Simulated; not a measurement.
# Scatterers in a linear Cs chain, part 4 of 4

Which defect blocks the current most, and in which spin?

DFT PBE, plane waves, PAW; relaxation of a chain's period (the session's first sound run).

So far, conductance of the junction (G₀): step 5 (the open system, 13 atoms, defect O placed at the side …) 0.198.

## (7) Relaxation of the scattering region, 14 atoms, spin none

This step: DFT PBE, plane waves, PAW; relaxation of a junction in a chain, ends held.

System of this step: linear Cs chain, HH set into the chain. The cell holds 14 atoms: 12 Cs and 2 H. Cell: a = 7.500 Å, b = 7.500 Å, c = 61.069 Å, α = 90.0°, β = 90.0°, γ = 90.0°. Regions: held atoms, 8 atoms (8 Cs); free atoms, 6 atoms (4 Cs and 2 H). Vacuum lies along a and b. The structure's axis is c.

6 atoms at the defect are free to relax, while 8 stay where the perfect chain has them, so that the ends still repeat as a lead.

Contents of input.yaml:

```yaml
crystal:
  lattice:
    - [7.5, 0.0, 0.0]
    - [0.0, 7.5, 0.0]
    - [0.0, 0.0, 61.0692409568]
  atoms:
    - { symbol: Cs, position: [0.5, 0.5, 0.0] }
    - { symbol: Cs, position: [0.5, 0.5, 0.081236533] }
    - { symbol: Cs, position: [0.5, 0.5, 0.162473066] }
    - { symbol: Cs, position: [0.5, 0.5, 0.243709599] }
    - { symbol: Cs, position: [0.5, 0.5, 0.324946132] }
    - { symbol: Cs, position: [0.5, 0.5, 0.406182665] }
    - { symbol: Cs, position: [0.5, 0.5, 0.487419198] }
    - { symbol: Cs, position: [0.5, 0.5, 0.593817335] }
    - { symbol: Cs, position: [0.5, 0.5, 0.675053868] }
    - { symbol: Cs, position: [0.5, 0.5, 0.756290401] }
    - { symbol: Cs, position: [0.5, 0.5, 0.837526934] }
    - { symbol: Cs, position: [0.5, 0.5, 0.918763467] }
    - { symbol: H, position: [0.5, 0.5, 0.530198509] }
    - { symbol: H, position: [0.5, 0.5, 0.544117136] }
kpoints:
  mp_grid: { grid: [1, 1, 1] }
scf:
  occupations: { method: fermi_dirac, width: 0.05 }
hamiltonian:
  xc: pbe
relax:
  constraints: [{ sites: [0, 1, 2, 3, 8, 9, 10, 11] }]
  f_tol: 0.03
  max_steps: 40
```

Run with:

```bash
> dft run input.yaml --threads 4 --pin off --max-ram 8192MiB --backend cpu --events-out ev --progress --plain --runs-dir out
```

Numbers of over 12 decimals in the logs are rounded to 6 here.

The program printed:

```text
[...]
Crystal: 14 atoms, lattice volume = 3435.145 Å³
Basis set: ecut = 420 eV, 67341 PW (Γ), exchange–correlation on 108×108×864 points (8 copies of the dense FFT grid, shifted against one another)
Bands: 69, of which v1, the nominal top of the filled ones, is band 55 counted from 1 (54 counted from 0)
Symmetry: 8 space group operations
[...]
k-points: 1
[...]
SCF iter   1: F=—  HF=-68081.504985 eV  |F-HF|=—  |Δ(HF+E_count)|=         —  Δρ=2.43e-3  dr2=4.51e1  ethr=1.77e-3  ⟨swp⟩=20.0  Hψ=469  notcnv=0
[...]
SCF iter  11: F=-68080.465383 eV  HF=-68080.465385 eV  |F-HF|=1.90e-6  |Δ(HF+E_count)|=   2.09e-6  Δρ=2.94e-6  dr2=3.41e-6  ethr=2.05e-8  ⟨swp⟩=5.0  Hψ=198  notcnv=0
SCF 1 converged in 11 iterations: F = -68080.465383 eV  dr2 = 3.41e-6
[...]
relax step   1: F+E_penalty+E_count = -68080.46538347 eV  Δ(F+E_penalty+E_count) = +0.000e0 eV  max|allowed force component| = 2.418e0 eV/Å  Δτ_max = 0.0000 Å  (11 SCF iters, dr2 threshold 2.25e-5 eV, accepted)
[...]
SCF iter   5: F=-68080.629125 eV  HF=-68080.629146 eV  |F-HF|=2.13e-5  |Δ(HF+E_count)|=   5.34e-6  Δρ=1.23e-5  dr2=3.28e-5  ethr=9.09e-8  ⟨swp⟩=4.0  Hψ=315  notcnv=0
SCF 2 converged in 5 iterations: F = -68080.629125 eV  dr2 = 3.28e-5
relax step   2: F+E_penalty+E_count = -68080.62912504 eV  Δ(F+E_penalty+E_count) = -1.637e-1 eV  max|allowed force component| = 3.322e-1 eV/Å  Δτ_max = 0.0863 Å  (5 SCF iters, dr2 threshold 1.00e-4 eV, accepted)
SCF iter   1: F=—  HF=-68080.676689 eV  |F-HF|=—  |Δ(HF+E_count)|=         —  Δρ=6.22e-4  dr2=1.32e-2  ethr=1.22e-3  ⟨swp⟩=12.0  Hψ=233  notcnv=0
[...]
SCF iter   6: F=-68080.675280 eV  HF=-68080.675282 eV  |F-HF|=1.50e-6  |Δ(HF+E_count)|=   1.52e-6  Δρ=2.78e-6  dr2=2.27e-6  ethr=6.27e-9  ⟨swp⟩=6.0  Hψ=248  notcnv=0
SCF 3 converged in 6 iterations: F = -68080.675280 eV  dr2 = 2.27e-6
relax step   3: F+E_penalty+E_count = -68080.67528021 eV  Δ(F+E_penalty+E_count) = -4.616e-2 eV  max|allowed force component| = 2.182e-1 eV/Å  Δτ_max = 0.1333 Å  (6 SCF iters, dr2 threshold 6.90e-6 eV, accepted)
[...]
relax step   4: F+E_penalty+E_count = -68080.72198556 eV  Δ(F+E_penalty+E_count) = -4.671e-2 eV  max|allowed force component| = 1.075e-1 eV/Å  Δτ_max = 0.1944 Å  (7 SCF iters, dr2 threshold 2.98e-6 eV, accepted)
[...]
relax step   5: F+E_penalty+E_count = -68080.74200047 eV  Δ(F+E_penalty+E_count) = -2.001e-2 eV  max|allowed force component| = 2.892e-2 eV/Å  Δτ_max = 0.1946 Å  (6 SCF iters, dr2 threshold 2.80e-6 eV, accepted)
[...]
relax step   6: F+E_penalty+E_count = -68080.74200095 eV  Δ(F+E_penalty+E_count) = -4.729e-7 eV  max|allowed force component| = 2.890e-2 eV/Å  Δτ_max = 0.0000 Å  (3 SCF iters, accepted)
[...]
relax step   7: F+E_penalty+E_count = -68080.74526318 eV  Δ(F+E_penalty+E_count) = -3.262e-3 eV  max|allowed force component| = 1.390e-2 eV/Å  Δτ_max = 0.1215 Å  (7 SCF iters, accepted)
SCF iter   1: F=—  HF=-68080.747587 eV  |F-HF|=—  |Δ(HF+E_count)|=         —  Δρ=5.63e-4  dr2=7.76e-3  ethr=3.32e-5  ⟨swp⟩=4.0  Hψ=134  notcnv=0
[...]
SCF iter   7: F=-68080.745877 eV  HF=-68080.745877 eV  |F-HF|=7.13e-10  |Δ(HF+E_count)|=   2.05e-9  Δρ=3.15e-7  dr2=1.83e-8  ethr=9.09e-11  ⟨swp⟩=6.0  Hψ=253  notcnv=0
SCF 8 converged in 7 iterations: F = -68080.745877 eV  dr2 = 1.83e-8
[...]
relax step   8: F+E_penalty+E_count = -68080.74587713 eV  Δ(F+E_penalty+E_count) = -6.140e-4 eV  max|allowed force component| = 4.416e-3 eV/Å  Δτ_max = 0.0680 Å  (7 SCF iters, accepted)
SCF converged after 7 iterations
Free energy (F): -68080.745877 eV
[...]
Internal energy: -68080.636869 eV  (E = F + TS)
E sigma→0 (E₀):  -68080.691373 eV
Entropy (-TS):   -0.109008 eV (-7.786 meV/atom)
Fermi energy:    -0.721248 eV
[...]
--- Forces (eV/Å), atoms counted from 1 ---
  atom   1  Cs     0.00000000     0.00000000    -0.00796064
  atom   2  Cs    -0.00000000     0.00000000     0.00894918
  atom   3  Cs    -0.00000000     0.00000000    -0.01335290
  atom   4  Cs     0.00000000     0.00000000    -0.04695296
  atom   5  Cs    -0.00000000     0.00000000     0.00123771
  atom   6  Cs    -0.00000000     0.00000000    -0.00250458
  atom   7  Cs     0.00000000     0.00000000     0.00058355
  atom   8  Cs     0.00000000     0.00000000    -0.00403500
  atom   9  Cs     0.00000000     0.00000000     0.04115043
  atom  10  Cs    -0.00000000     0.00000000     0.03167690
  atom  11  Cs    -0.00000000     0.00000000    -0.01735912
  atom  12  Cs     0.00000000     0.00000000     0.01027503
  atom  13  H     -0.00000000     0.00000000    -0.00441577
  atom  14  H      0.00000000     0.00000000     0.00271410
  max |Σ_I F_I| component: 5.93e-6 eV/Å
--- Relaxed structure (8 steps of the walk, 8 accepted, 0 SCFs on fresh bases) ---
  F+E_penalty+E_count = -68080.74587713 eV   max|allowed force component| = 4.416e-3 eV/Å
  atoms:
    - { symbol: Cs, position: [0.5, 0.5, 0.0] }
    - { symbol: Cs, position: [0.5, 0.5, 0.081236533] }
    - { symbol: Cs, position: [0.5, 0.5, 0.162473066] }
    - { symbol: Cs, position: [0.5, 0.5, 0.243710] }
    - { symbol: Cs, position: [0.5, 0.5, 0.320528] }
    - { symbol: Cs, position: [0.5, 0.5, 0.399290] }
    - { symbol: Cs, position: [0.5, 0.5, 0.474738] }
    - { symbol: Cs, position: [0.5, 0.5, 0.599842] }
    - { symbol: Cs, position: [0.5, 0.5, 0.675054] }
    - { symbol: Cs, position: [0.5, 0.5, 0.756290] }
    - { symbol: Cs, position: [0.5, 0.5, 0.837526934] }
    - { symbol: Cs, position: [0.5, 0.5, 0.918763467] }
    - { symbol: H, position: [0.5, 0.5, 0.531228] }
    - { symbol: H, position: [0.5, 0.5, 0.543580] }
```

Elapsed: 32 s, on 4 threads of Arm Neoverse V2, shared host; peak memory 1.8 GiB; 2 min of CPU time.

Relaxation path:

| step | energy less that of the first step (eV) | largest force component (eV/Å) |
| --- | --- | --- |
| 1 | 0.0000 | 2.4176 |
| 2 | -0.1637 | 0.3322 |
| 3 | -0.2099 | 0.2182 |
| 4 | -0.2566 | 0.1075 |
| 5 | -0.2766 | 0.0289 |
| 6 | -0.2766 | 0.0289 |
| 7 | -0.2799 | 0.0139 |
| 8 | -0.2805 | 0.0044 |

Forces are held to the 8 operations that the run works with; a distortion that breaks them can't arise in this run.

The atoms that moved most (Å):

| atom | dx | dy | dz | length |
| --- | --- | --- | --- | --- |
| Cs7 | 0.000 | 0.000 | -0.774 | 0.774 |
| Cs6 | 0.000 | 0.000 | -0.421 | 0.421 |
| Cs8 | 0.000 | 0.000 | 0.368 | 0.368 |
| Cs5 | 0.000 | 0.000 | -0.270 | 0.270 |
| H13 | 0.000 | 0.000 | 0.063 | 0.063 |
| H14 | 0.000 | 0.000 | -0.033 | 0.033 |

This step gave:

```yaml
energy_at_zero_smearing: -68080.6914 eV
```

The largest force component on a free atom ends at 0.004 eV/Å, under the limit of 0.03. The first H ends nearest to H at 0.75 Å. 1 atom of the wire itself, hydrogen apart, moved by over 0.45 Å, up to 0.77 Å.

## (8) Transmission between the leads, 14 atoms, defect HH set into the chain

This step: DFT PBE, plane waves, PAW; transmission of a junction in a chain.

The transmission is computed for this geometry in the same way.

Contents of input.yaml:

```yaml
crystal:
  lattice:
    - [7.5, 0.0, 0.0]
    - [0.0, 7.5, 0.0]
    - [0.0, 0.0, 61.0692409568]
  atoms:
    - { symbol: Cs, position: [0.5, 0.5, 0.0] }
    - { symbol: Cs, position: [0.5, 0.5, 0.081236533] }
    - { symbol: Cs, position: [0.5, 0.5, 0.162473066] }
    - { symbol: Cs, position: [0.5, 0.5, 0.243709599] }
    - { symbol: Cs, position: [0.5, 0.5, 0.3205275196] }
    - { symbol: Cs, position: [0.5, 0.5, 0.3992896202] }
    - { symbol: Cs, position: [0.5, 0.5, 0.4747377559] }
    - { symbol: Cs, position: [0.5, 0.5, 0.5998422397] }
    - { symbol: Cs, position: [0.5, 0.5, 0.675053868] }
    - { symbol: Cs, position: [0.5, 0.5, 0.756290401] }
    - { symbol: Cs, position: [0.5, 0.5, 0.837526934] }
    - { symbol: Cs, position: [0.5, 0.5, 0.918763467] }
    - { symbol: H, position: [0.5, 0.5, 0.5312283162] }
    - { symbol: H, position: [0.5, 0.5, 0.5435804754] }
kpoints:
  mp_grid: { grid: [1, 1, 2] }
scf:
  occupations: { method: fermi_dirac, width: 0.05 }
hamiltonian:
  xc: pbe
output:
  transmission:
    e_range: [-2, 2]
    de: 0.035
    kmesh: [1, 1]
    reduced_basis: true
    leads: [[11, 0]]
  dos: { projected: true, e_range: [-4, 3] }
  write_potential: true
  write_density: true
  volumetric_format: npy
```

The program printed:

```text
[...]
Crystal: 14 atoms, lattice volume = 3435.145 Å³
Basis set: ecut = 420 eV, 67341 PW (Γ)
Bands: 69, of which v1, the nominal top of the filled ones, is band 55 counted from 1 (54 counted from 0)
Symmetry: 8 space group operations
[...]
k-points: 2
[...]
SCF iter   1: F=—  HF=-68082.457416 eV  |F-HF|=—  |Δ(HF+E_count)|=         —  Δρ=2.47e-3  dr2=5.01e1  ethr=1.77e-3  ⟨swp⟩=23.5  Hψ=994  notcnv=0
[...]
SCF iter  13: F=-68080.745659 eV  HF=-68080.745659 eV  |F-HF|=1.69e-8  |Δ(HF+E_count)|=   4.70e-8  Δρ=5.69e-7  dr2=7.85e-8  ethr=9.09e-11  ⟨swp⟩=44.5  Hψ=1142  notcnv=0
SCF 1 converged in 13 iterations: F = -68080.745659 eV  dr2 = 7.85e-8
[...]
transmission: 77 of 462 steps passed
transmission: 154 of 462 steps passed
[...]
transmission: 462 of 462 steps passed
[...]
SCF converged after 13 iterations
Free energy (F): -68080.745659 eV
[...]
Internal energy: -68080.636751 eV  (E = F + TS)
E sigma→0 (E₀):  -68080.691205 eV
Entropy (-TS):   -0.108908 eV (-7.779 meV/atom)
Fermi energy:    -0.720729 eV
[...]
--- Band table (eV) ---
  k-point 0: bands = [... 51 lower, -1.1308, -1.0447, -0.9275, -0.7981, -0.6494, -0.4655, -0.2916, -0.0680, ... 10 higher]
  k-point 1: bands = [... 51 lower, -1.1358, -1.0384, -0.9331, -0.7958, -0.6463, -0.4756, -0.2731, -0.0958, ... 10 higher]
--- Transmission ---
  basis      : 497 plane waves across, 77 finite elements along
  points     : 1, standing for a mesh of 1 x 1
[...]
filled         : 2.9 meV over the level at which it is neutral
    channels       : 1.000000e0 a spin
[...]
junction   : crystal 0 to crystal 0, 2.48 to 58.59 Å
    transmission   : 2.474216e-6 a spin
[...]
conductance    : 4.2167e10 S/m² at 300 K (4.5026e10 on every other energy)
[...]
resistance     : 2.3708e1 Ω µm² beyond half of each lead's own
```

Run time: 65 s. Hardware: 4 threads; peak memory 3.6 GiB.

This step gave:

* energy at zero smearing: -68080.6912 eV
* transmission at the energy nearest the Fermi level, one spin: 2.47e-6
* step of the lead's Hamiltonian: 2.4 meV
* conductance of the junction: 3.06e-4 G₀

The transmission, one spin by energy, zero at the Fermi level:

| energy (eV) | transmission, one spin |
| --- | --- |
| -2.000 | 0 |
| -1.895 | 0 |
| -1.790 | 0 |
| -1.685 | 0 |
| -1.615 | 0 |
| -1.510 | 0 |
| -1.405 | 0 |
| -1.300 | 0 |
| -1.195 | 0 |
| -1.090 | 0 |
| -0.985 | 0 |
| -0.915 | 0 |
| -0.810 | 0 |
| -0.705 | 0 |
| -0.600 | 0 |
| -0.495 | 0.00836 |
| -0.390 | 0.00958 |
| -0.285 | 0.00864 |
| -0.215 | 0.00527 |
| -0.110 | 0.00146 |
| -0.005 | 2.5e-6 |
| 0.100 | 0.00145 |
| 0.205 | 0.00494 |
| 0.310 | 0.0113 |
| 0.415 | 0.0206 |
| 0.485 | 0.0273 |
| 0.590 | 0.0380 |
| 0.695 | 0.0513 |
| 0.800 | 0.0681 |
| 0.905 | 0.0840 |
| 1.010 | 0.0876 |
| 1.115 | 0 |
| 1.185 | 0 |
| 1.290 | 0 |
| 1.395 | 3.7e-4 |
| 1.430 | 0.952 |
| 1.500 | 0.604 |
| 1.605 | 1.56 |
| 1.710 | 1.85 |
| 1.815 | 1.76 |
| 1.885 | 1.73 |

Table of open channels of the lead, one spin by energy, zero at the Fermi level:

energy (eV), open channels of the lead, one spin and a bar:
```
    -2.00       0.00 
    -1.90       0.00 
    -1.79       0.00 
    -1.69       0.00 
    -1.58       0.00 
    -1.48       0.00 
    -1.37       0.00 
    -1.23       0.00 
    -1.12       0.00 
    -1.02       0.00 
    -0.92       0.00 
    -0.81       0.00 
    -0.70       0.00 
    -0.60       0.00 
    -0.49       1.00 ######
    -0.39       1.00 ######
    -0.28       1.00 ######
    -0.18       1.00 ######
    -0.07       1.00 ######
    -0.01       1.00 ######
     0.07       1.00 ######
     0.17       1.00 ######
     0.28       1.00 ######
     0.38       1.00 ######
     0.48       1.00 ######
     0.59       1.00 ######
     0.69       1.00 ######
     0.80       1.00 ######
     0.91       1.00 ######
     1.01       1.00 ######
     1.11       0.00 
     1.22       0.00 
     1.36       1.00 ######
     1.47       1.00 ######
     1.57       2.00 ############
     1.68       3.00 ##################
     1.78       3.00 ##################
     1.89       3.00 ##################
     1.99       5.00 ##############################
```

Projected DOS an atom over height of the atomic layer and energy from the Fermi level. Layers: Cs Cs Cs Cs Cs Cs Cs H H Cs Cs Cs Cs Cs (hydrogen named only where alone); broadened by a Gaussian of 0.15 eV, since few k-points sample the long cell.

Values in states/eV, 22 rows by 14 columns, each cell a mean:
```
0.09 0.09 0.09 0.09 0.08 0.06 0.04 0.43 0.43 0.03 0.05 0.06 0.07 0.08
0.45 0.46 0.49 0.53 0.49 0.36 0.11 0.11 0.12 0.10 0.31 0.39 0.45 0.45
0.62 0.60 0.60 0.75 0.95 0.92 0.33 0.04 0.04 0.34 0.92 0.91 0.76 0.65
0.76 0.78 0.67 0.49 0.60 1.13 0.64 0.03 0.03 0.67 1.20 0.65 0.52 0.67
0.81 0.83 0.85 1.01 0.42 0.92 1.10 0.02 0.02 1.08 0.92 0.44 1.02 0.85
0.92 0.90 0.94 0.83 1.02 0.38 1.46 0.02 0.02 1.45 0.37 1.13 0.88 0.91
1.20 1.19 1.26 1.06 1.17 0.76 1.83 0.02 0.02 1.81 0.78 1.35 1.18 1.25
1.71 1.71 1.65 1.65 1.49 1.87 1.52 0.02 0.02 1.55 1.99 1.59 1.74 1.73
0.90 0.90 0.92 1.02 1.19 1.06 0.49 0.01 0.01 0.48 0.95 0.95 0.84 0.87
0.07 0.08 0.09 0.11 0.13 0.09 0.03 0.00 0.00 0.03 0.06 0.07 0.07 0.07
0.00 0.00 0.00 0.00 0.00 0.00 0.00 0.00 0.00 0.00 0.00 0.00 0.00 0.00
0.00 0.00 0.00 0.00 0.00 0.00 0.00 0.00 0.00 0.00 0.00 0.00 0.00 0.00
0.00 0.00 0.00 0.00 0.00 0.00 0.00 0.00 0.00 0.00 0.00 0.00 0.00 0.00
0.00 0.00 0.00 0.00 0.00 0.00 0.00 0.00 0.00 0.00 0.00 0.00 0.00 0.00
0.00 0.00 0.00 0.00 0.00 0.00 0.00 0.00 0.00 0.00 0.00 0.00 0.00 0.00
0.00 0.00 0.00 0.00 0.00 0.00 0.00 0.00 0.00 0.00 0.00 0.00 0.00 0.00
0.00 0.00 0.00 0.00 0.00 0.00 0.00 0.00 0.00 0.00 0.00 0.00 0.00 0.00
0.00 0.00 0.00 0.00 0.00 0.00 0.00 0.00 0.00 0.00 0.00 0.00 0.00 0.00
0.00 0.00 0.00 0.00 0.00 0.00 0.00 0.00 0.00 0.00 0.00 0.00 0.00 0.00
0.00 0.00 0.00 0.00 0.00 0.00 0.00 0.00 0.00 0.00 0.00 0.00 0.00 0.00
0.00 0.00 0.00 0.00 0.00 0.00 0.00 0.00 0.00 0.00 0.00 0.00 0.00 0.00
0.00 0.00 0.00 0.00 0.00 0.00 0.00 0.00 0.00 0.00 0.00 0.00 0.00 0.00
```
Columns: height of the atomic layer (Å) from 0 to 56.1 (not evenly spaced); rows upwards: energy from the Fermi level (eV) from -3.98 to 1.47.

The conductance is 3.1e-4 G₀, with 1 channel a spin open in the lead; the transmission at the nearest energy alone would give 2.5e-6 G₀, so T(E) varies within the thermal window. The lead's Hamiltonian steps by 2.4 meV, which the program lets pass, though it counts in the error estimate. The largest term of the program's error estimate is 15 %.

## (9) Outcome

* conductance of the perfect wire: 1.000 G₀
* conductance, O placed at the side, bridge site: 0.198 G₀
* thermopower, O placed at the side, bridge site: 23.2 μV/K
* conductance, HH set into the chain: 3.1e-4 G₀

**Reading.** The lowest conductance comes with HH set into the chain (3.1e-4 G₀) and the highest with O placed at the side, bridge site (0.198 G₀). With O placed at the side, bridge site, 20 % of the conductance of that run's own lead (1.000 G₀) is left, so it blocks most of the current. With HH set into the chain, 0 % of the conductance of that run's own lead (1.000 G₀) is left, so it blocks most of the current. Transport is coherent and elastic here: the atoms are frozen, so scattering by vibrations plays no part. With O placed at the side, bridge site several atoms of the wire itself moved far in the relaxation, so the changed stretch between the held leads may scatter as well as the defect. Adsorbates are named by the site where they were placed; the distances after each relaxation show where they ended. Spin-orbit coupling is left out, which matters for the bands of heavy atoms. The box is narrow for bonds this long, so the chain feels its sideways images. One term of the program's error estimate for a conductance, of a junction or of the perfect wire, reaches 15 % in this session. The adsorbed O moved by 1.3 Å in the relaxation, so the site named is where it was put. The lead's cell of one atom keeps the chain straight and evenly spaced; a zigzag or dimerised form may lie lower.

[Logs are printed without paths, hosts, clocks, repeated set-up lines and the standing remarks that a program may print on its own settings, such as how far it seeks lower states.]

[Hosts, paths, dates, database ids (printed as entryN), source tags and the programs' standing remarks are cut or masked in the printed files.]
